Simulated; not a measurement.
# What other settings do to the phonons of CdO (model cell, started as layered BN type)

Which inputs matter for the phonons of CdO (model cell, started as layered BN type), and which break the run?

Method: DFT LDA, scalar-relativistic, plane waves, PAW; PAW set soft_1.

Most raw output is cut from this account.

The structure was built from a prototype and need not be the compound's stable phase.

## (1) The starting structure

Symmetry: P6_3/mmc, No. 194, hexagonal system. The conventional cell has a = 3.800 Å, b = 3.800 Å, c = 4.673 Å, α = 90.00°, β = 90.00°, γ = 120.00°. Nearest to Cd lie 5 O at 2.19 to 2.34 Å. Nearest to O lie 5 Cd at 2.19 to 2.34 Å. Farther neighbours and most contacts between anions are not listed.

## (2) Modes at Γ

The cell comes from relaxations at this level that are not shown. The zone centre comes first: it holds the modes that light can see, as far as symmetry allows. No field response is asked, since the mesh shows no gap.

input.yaml reads:

```yaml
crystal:
  lattice:
    - [3.8002637615, 2.9296e-06, 0.0]
    - [-1.9001344179, 3.2911234937, 0.0]
    - [0.0, 0.0, 4.6729525472]
  atoms:
    - { symbol: Cd, position: [0.3333333333, 0.6666666667, 0.25] }
    - { symbol: Cd, position: [0.6666666667, 0.3333333333, 0.75] }
    - { symbol: O, position: [0.6666666667, 0.3333333333, 0.25] }
    - { symbol: O, position: [0.3333333333, 0.6666666667, 0.75] }
kpoints:
  mp_grid: { grid: [12, 12, 12] }
hamiltonian:
  xc: lda
  pseudopotentials: { kind: paw, paw: { folder: soft_1 }, xc_functional: pbe }
scf:
  occupations: { method: methfessel_paxton, width: 0.2 }
output:
  eigenvalues: true
phonons:
  method: dfpt
```

Started as:

```
dft run input.yaml --threads 4 --pin off --max-ram 10240MiB --backend cpu --events-out ev --progress --plain --runs-dir out
```

Run time: 2.1 min. Hardware: 4 threads of Arm Neoverse V1, shared host; peak memory 2.3 GiB.

Numbers from this step:

| Property | Result |
| --- | --- |
| volume per atom | 14.61 Å³ |
| gap on the k-mesh | 0 eV |
| sum-rule residual before enforcement | 3.81e-5 eV/Å² |
| point group | 6/mmm |
| highest optical mode at the zone centre (no LO-TO term) | 394.6 cm⁻¹ |
| lowest optical zone-centre mode | 93.34 cm⁻¹ |

Patterns of degenerate modes are one choice out of their space. The modes at Γ (shares of kinetic energy by element, %):

```tsv
mode	frequency (cm⁻¹)	symmetry	Cd %	O %
1	0.0	acoustic	88	12
2	0.0	acoustic	88	12
3	0.0	acoustic	88	12
4	93.3	E2g	91	9
5	93.3	E2g	91	9
6	146.6	B1g	96	4
7	240.8	A2u	12	88
8	360.3	E1u	12	88
9	360.3	E1u	12	88
10	376.3	B1g	4	96
11	394.6	E2g	9	91
12	394.6	E2g	9	91
```

Displacements in mode 4 (93.3 cm⁻¹), the largest set to 1:
```
Cd1  0.00 -1.00  0.00
Cd2  0.00  1.00  0.00
O3   0.00 -0.84  0.00
O4   0.00  0.84  0.00
```

Displacements in mode 11 (394.6 cm⁻¹), the largest set to 1:
```
Cd1  0.00  0.12  0.00
Cd2  0.00 -0.12  0.00
O3   0.00 -1.00  0.00
O4   0.00  1.00  0.00
```

Before it was imposed, the acoustic sum rule was missed by 3.8e-5 eV/Å². Small misses are needed for a sound result but don't prove that mesh and cutoff are converged. The lowest optical mode is real, 93.3 cm⁻¹.

## (3) Phonons on a q mesh

Stability and thermal properties need the whole zone. Linear response on a 2×2×2 q mesh gives force constants as far as a supercell of that size would.

Edit input.yaml of step 2 so:

```diff
@@ -21 +21,9 @@
   method: dfpt
+  qmesh: [2, 2, 2]
+  temperatures: { t_max: 1000, t_step: 50 }
+  qpath:
+    path:
+      - [[0.0, 0.0, 0.0], [0.5, 0.0, 0.0], [0.33333333, 0.33333333, 0.0], [0.0, 0.0, 0.0], [0.0, 0.0, 0.5], [0.5, 0.0, 0.5], [0.33333333, 0.33333333, 0.5], [0.0, 0.0, 0.5]]
+      - [[0.5, 0.0, 0.5], [0.5, 0.0, 0.0]]
+      - [[0.33333333, 0.33333333, 0.5], [0.33333333, 0.33333333, 0.0]]
+    npoints: 10
```

Run time: 7.6 min. Hardware: 4 threads; peak memory 2.3 GiB.

This step gave:

* sum-rule residual before enforcement: 3.03e-5 eV/Å²
* lowest frequency on the path: 0 cm⁻¹
* highest frequency on the path or at a solved wavevector: 465.2 cm⁻¹
* mean frequency: 245.9 cm⁻¹
* Debye temperature (second moment): 528 K
* logarithmic mean frequency: 196.9 cm⁻¹
* lowest mode on the q mesh (acoustic modes at Γ apart): 34.49 cm⁻¹
* zero-point energy per atom: 45.72 meV
* heat capacity at 300 K: 21.65 J/(mol atoms K)
* vibrational entropy at 300 K: 28.15 J/(mol atoms K)
* edges of the widest gap between branches, on path and mesh: 195.8, 226.9 cm⁻¹

Frequencies (cm⁻¹) solved at each irreducible wavevector; negative means imaginary. Frequencies by wavevector, by row:

```tsv
q in reciprocal lattice units	star	mode 1	mode 2	mode 3	mode 4	mode 10	mode 11	mode 12
0 0 0	1	0	0	0	93.3	376.3	394.6	394.6
0 0 -0.5	1	68.4	68.4	68.4	68.4	376.6	383.9	383.9
0 -0.5 0	3	34.5	87	111.4	119.4	425.8	439.6	455.7
0 -0.5 -0.5	3	85.6	85.6	108.8	108.8	404.2	463.5	463.5
```

Symmetry leaves 4 wavevectors to solve. The lowest mode among them, the acoustic zeros apart, lies at q = (0, -0.5, 0) and is real, 34.5 cm⁻¹.

## (4) Test: one atom moved

The change under test: one atom moved. Away from rest the second derivatives are not those of a minimum. Against the base run the input also has no q mesh and a cap on SCF iterations.

input.yaml, the sections that differ from step 3:

```yaml
crystal:
  lattice:
    - [3.8002637615, 2.9296e-06, 0.0]
    - [-1.9001344179, 3.2911234937, 0.0]
    - [0.0, 0.0, 4.6729525472]
  atoms:
    - { symbol: Cd, position: [0.3543844944, 0.6666666479, 0.25] }
    - { symbol: Cd, position: [0.6666666667, 0.3333333333, 0.75] }
    - { symbol: O, position: [0.6666666667, 0.3333333333, 0.25] }
    - { symbol: O, position: [0.3333333333, 0.6666666667, 0.75] }
scf:
  occupations: { method: methfessel_paxton, width: 0.2 }
  max_iter: 60
phonons:
  method: dfpt
# kpoints, hamiltonian, output: as in step 3
```

It took 4.7 min on 4 threads; peak memory 2.4 GiB.

The run was cut off at the time limit after its SCF cycle had converged; no result of it is taken.

The program's message: “Warning:”

The fault put into the input: an atom off its rest position.

## (5) Test: Gaussian smearing 0.01 eV

The change under test: Gaussian smearing 0.01 eV. Smearing changes how the states near the Fermi level or the gap screen a displacement.

Edit input.yaml of step 4 so:

```diff
@@ -6,3 +6,3 @@
   atoms:
-    - { symbol: Cd, position: [0.3543844944, 0.6666666479, 0.25] }
+    - { symbol: Cd, position: [0.3333333333, 0.6666666667, 0.25] }
     - { symbol: Cd, position: [0.6666666667, 0.3333333333, 0.75] }
@@ -16,4 +16,3 @@
 scf:
-  occupations: { method: methfessel_paxton, width: 0.2 }
-  max_iter: 60
+  occupations: { method: gaussian, width: 0.01 }
 output:
@@ -22 +21,9 @@
   method: dfpt
+  qmesh: [2, 2, 2]
+  temperatures: { t_max: 1000, t_step: 50 }
+  qpath:
+    path:
+      - [[0.0, 0.0, 0.0], [0.5, 0.0, 0.0], [0.33333333, 0.33333333, 0.0], [0.0, 0.0, 0.0], [0.0, 0.0, 0.5], [0.5, 0.0, 0.5], [0.33333333, 0.33333333, 0.5], [0.0, 0.0, 0.5]]
+      - [[0.5, 0.0, 0.5], [0.5, 0.0, 0.0]]
+      - [[0.33333333, 0.33333333, 0.5], [0.33333333, 0.33333333, 0.0]]
+    npoints: 10
```

The job ended after 4.9 min (4 threads; peak memory 2.3 GiB).

The run was cut off at the time limit after its SCF cycle had converged; no result of it is taken.

The program's message: “Warning:”

## (6) Test: coarser exchange-correlation grid

The change under test: coarser exchange-correlation grid. A coarse grid for exchange and correlation breaks translation symmetry slightly, which shows in the acoustic modes.

Edit input.yaml of step 5 so:

```diff
@@ -16,3 +16,3 @@
 scf:
-  occupations: { method: gaussian, width: 0.01 }
+  occupations: { method: methfessel_paxton, width: 0.2 }
 output:
@@ -29 +29,3 @@
     npoints: 10
+basis:
+  xc_grid: 1
```

Elapsed: 4.9 min, on 4 threads; peak memory 2.3 GiB.

The run was cut off at the time limit after its SCF cycle had converged; no result of it is taken.

The program's message: “Warning:”

## (7) Outcome

```
highest optical mode at the zone centre (no LO-TO term), base : 395 cm⁻¹
lowest optical zone-centre mode, base                         : 93.3 cm⁻¹
```

In words: With one atom moved the run was stopped at its time limit after 281 s, which says nothing on the setting. With Gaussian smearing 0.01 eV the run was stopped at its time limit after 295 s, which says nothing on the setting. With coarser exchange-correlation grid the run was stopped at its time limit after 295 s, which says nothing on the setting. The q mesh stands for a supercell only 7.6 Å across, so branches between the solved wavevectors are rough. With no gap, or one that is small against the smearing, the frequencies hang on the k mesh and the smearing, most of all near Kohn anomalies. A semilocal functional can close a gap that the real compound would have, so the metallic treatment may be an artefact of the level. The PAW files were made for PBE and serve the other functionals too. The starting cell was built on a prototype and not taken from a measurement, so the phase need not exist. These are harmonic frequencies at zero temperature: anharmonic shifts, linewidths and thermal expansion are left out.

[Logs are printed without paths, hosts, clocks, repeated set-up lines and the standing remarks that a program may print on its own settings, such as how far it seeks lower states.]

[Hosts, paths, dates, database ids (printed as entryN), source tags and the programs' standing remarks are cut or masked in the printed files.]
